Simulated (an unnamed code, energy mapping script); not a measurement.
# Spin model of TiBr2 in the CdI2 structure from collinear orders, part 2 of 2

How strongly do the moments of TiBr2 in the CdI2 structure couple under HSE06? The plan is to run several orders and fit a Heisenberg model.

HSE06; plane waves, collinear spin, no spin–orbit coupling.

So far. Step 2 (Order 1: parallel, cell A of 6 atoms): The run ends ferromagnetic. Step 3 (Order 2: compensated +−, cell A of 6 atoms): The run ends antiferromagnetic, 24.95 meV a magnetic atom below the parallel order of its cell.

**4. Order 3: parallel, cell B of 6 atoms**

The parallel order again, as the reference for this cell.

This run holds the same structure in another cell (b 6.149 → 3.921 Å, c 6.791 → 12.297 Å, γ 90.0 → 120.0°).

Input file input.yaml:

```yaml
crystal:
  lattice:
    - [3.920974148, 0.0, 0.0]
    - [-1.960487074, 3.39566322, 0.0]
    - [0.0, 0.0, 12.297012526]
  atoms:
    - { symbol: Ti, position: [0.0, 0.0, 0.0], spin: 1.0 }
    - { symbol: Ti, position: [0.0, 0.0, 0.5], spin: 1.0 }
    - { symbol: Br, position: [0.333333333, 0.666666667, 0.123075724] }
    - { symbol: Br, position: [0.333333333, 0.666666667, 0.623075724] }
    - { symbol: Br, position: [0.666666667, 0.333333333, 0.376924276] }
    - { symbol: Br, position: [0.666666667, 0.333333333, 0.876924276] }
magnetization:
  spin_polarized: true
kpoints:
  mp_grid: { grid: [7, 7, 2] }
hamiltonian:
  xc: hse06
scf:
  occupations: { method: fermi_dirac, width: 0.05 }
output:
  eigenvalues: true
```

Run with:

```sh
$ dft run input.yaml --threads 4 --pin off --max-ram 8192MiB --backend cpu --events-out ev --progress --plain --runs-dir out
```

Numbers of over 12 decimals in the logs are rounded to 6 here.

Output:

```text
[...]
Crystal: 6 atoms, lattice volume = 163.726 Å³
Basis set: ecut = 420 eV, 3257 PW (Γ)
Bands: 33, of which v1, the nominal top of the filled ones, is band 26 counted from 1 (25 counted from 0)
Symmetry: 24 space group operations
[...]
k-points: 16 of 98
[...]
Starting moments: Σ|m| = 2 μB on 2 of 6 sites
[...]
--- Band table (eV; the first three rows and the last of 32) ---
  k-point 0 ↑: bands = [... 22 lower, 2.6415, 2.9761, 4.7455, 4.7455, 4.7580, 4.7580, 8.0338, 8.0746, ... 3 higher]
  k-point 1 ↑: bands = [... 22 lower, 2.5772, 2.5772, 4.7518, 4.7518, 4.7518, 4.7518, 8.0532, 8.0532, ... 3 higher]
  k-point 2 ↑: bands = [... 22 lower, 2.3884, 2.8465, 4.8198, 4.8334, 4.9699, 4.9749, 8.2041, 8.2510, ... 3 higher]
  k-point 15 ↓: bands = [... 22 lower, 1.8734, 1.8734, 9.0397, 9.0397, 9.7656, 9.7656, 10.0939, 10.0939, ... 3 higher]
[key lines of the parts left out:]
Magnetization: 4.0000 μB (28.0000 up, 24.0000 down)
Free energy (F): -16146.741759 eV
Fermi energy:    6.869134 eV
```

Wall time 2.1 min (4 threads of Arm Neoverse V2, shared host); peak memory 3.4 GiB.

The run ends ferromagnetic. For each magnetic atom its energy differs from the parallel run of the first cell by -0.08 meV, an error that one common reference would have brought in.

**5. Order 4: compensated +−, cell B of 6 atoms**

This order reverses 0 of the 6 neighbours at 3.92 Å and 2 of the 2 neighbours at 6.15 Å, counted for an average magnetic atom.

Edit input.yaml of step 4 so:

```diff
@@ -7,3 +7,3 @@
     - { symbol: Ti, position: [0.0, 0.0, 0.0], spin: 1.0 }
-    - { symbol: Ti, position: [0.0, 0.0, 0.5], spin: 1.0 }
+    - { symbol: Ti, position: [0.0, 0.0, 0.5], spin: -1.0 }
     - { symbol: Br, position: [0.333333333, 0.666666667, 0.123075724] }
```

Output:

```text
[...]
Crystal: 6 atoms, lattice volume = 163.726 Å³
Basis set: ecut = 420 eV, 3257 PW (Γ)
Bands: 33, of which v1, the nominal top of the filled ones, is band 26 counted from 1 (25 counted from 0)
Symmetry: 12 space group operations
[...]
k-points: 16 of 98
[...]
Starting moments: Σ|m| = 2 μB on 2 of 6 sites
[...]
--- Band table (eV; the first three rows and the last of 32) ---
  k-point 0 ↑: bands = [... 22 lower, 2.6574, 2.9626, 4.7517, 4.7517, 8.0535, 8.8222, 9.2060, 9.4262, ... 3 higher]
  k-point 1 ↑: bands = [... 22 lower, 2.6045, 2.6045, 4.7517, 4.7517, 8.0535, 8.8279, 9.4531, 9.4531, ... 3 higher]
  k-point 2 ↑: bands = [... 22 lower, 2.4645, 2.8419, 4.8266, 4.9724, 8.2289, 8.9164, 9.1479, 9.4050, ... 3 higher]
  k-point 15 ↓: bands = [... 22 lower, 1.8321, 1.8412, 5.3859, 5.4657, 8.2576, 9.0356, 9.3133, 9.6830, ... 3 higher]
[key lines of the parts left out:]
Magnetization: -0.0000 μB (26.0000 up, 26.0000 down)
Free energy (F): -16146.741603 eV
Fermi energy:    6.870533 eV
```

The job ended after 2.4 min (4 threads; peak memory 3.4 GiB).

The run ends antiferromagnetic, 0.08 meV a magnetic atom above the parallel order of its cell.

**6. From energies to couplings**

Each energy difference is a sum of couplings weighted by the pairs that the order reverses. A few near shells are fitted to the differences by least squares. Energies are those extrapolated to zero occupation width, not the free energies F.

The orders that converged (zero: parallel moments in the same cell):

```
                   order  atoms  energy (meV a magnetic atom)  moments (μB)  moments kept as typed  opposed neighbours at 3.92, 6.15 Å
      parallel in cell A      6                          0.00          1.64                    yes                                0, 0
compensated +− in cell A      6                        -24.95          1.61                    yes                                4, 0
      parallel in cell B      6                          0.00          1.64                    yes                                0, 0
compensated +− in cell B      6                          0.08          1.64                    yes                                0, 2
```

The Heisenberg fit (each pair counts twice, positive J is ferromagnetic):

```
 pair  distance (Å)  neighbours  J (meV)
Ti–Ti          3.92           6    -3.12
Ti–Ti          6.15           2   0.0195
```

These orders cannot tell some unfitted shells from fitted ones: the value at 3.92 Å holds J(3.92) + J(6.79) + 2 J(7.29) and the value at 6.15 Å holds J(6.15) + 6 J(7.29); other unfitted shells add to the values wholly or in part. No temperature is drawn.

Limits of this fit: open shells started apart.

**7. Beside the first set of runs**

The first set of orders, under PBE+U (3 eV), took 2.3 min of CPU time summed over its finished orders (seed run apart), these 49 min.

```
        quantity  this set  first set
J at 3.92 Å, meV     -3.12      -2.27
J at 6.15 Å, meV    0.0195     0.0163
```

The coupling that led in the first set goes from -2.27 to -3.12 meV.

**8. Results**

| Property | Result |
| --- | --- |
| lowest order tried | compensated +− in cell A |
| largest fitted value (a combination of shells), Ti–Ti at 3.92 Å | -3.12 meV |

**Reading.** Of the orders tried, TiBr2 in the CdI2 structure prefers the order “compensated +− in cell A” under HSE06, with 4 of 6 neighbours at 3.92 Å and 0 of 2 neighbours at 6.15 Å opposed. Orders that were not tried, spirals among them, may lie lower. The coupling at 3.92 Å is 1.4 times that of the first set, at 21 times the CPU time. The largest fitted value is -3.1 meV, at 3.92 Å. It is a combination of shells that these orders cannot split, so neither its size nor its sign can be laid on that pair alone. The orders also reverse pairs at 6.79 and 7.29 Å, which are not fitted, so the fitted values hold their part too. No fitted order reverses the pairs at 7.84 Å, so their coupling is unknown and is set to zero in the model. 2 energy differences fix 2 couplings with none to spare, so the fit tests nothing. In the fitted orders moments change by up to 1.8 % against the parallel run of the same cell, so their size stays put. With a near shell that the orders cannot separate, no temperature is given. The fit is in doubt: open shells started apart. The couplings are then rough, the small ones most of all. The cell was built from a prototype and relaxed; a distortion that needs a larger cell, or another structure that the compound may prefer, is not captured.

[Logs and program files are shortened in this print: banners, set-up blocks, solver, clock and traceback lines can be left out without a mark of their own.]

[Logs are printed without paths, hosts, clocks, repeated set-up lines and the standing remarks that a program may print on its own settings, such as how far it seeks lower states.]

[Hosts, paths, dates, database ids (printed as entryN), source tags and the programs' standing remarks are cut or masked in the printed files.]

[Where a cell is said to come from a database of computed structures, the database is the Materials Project.]
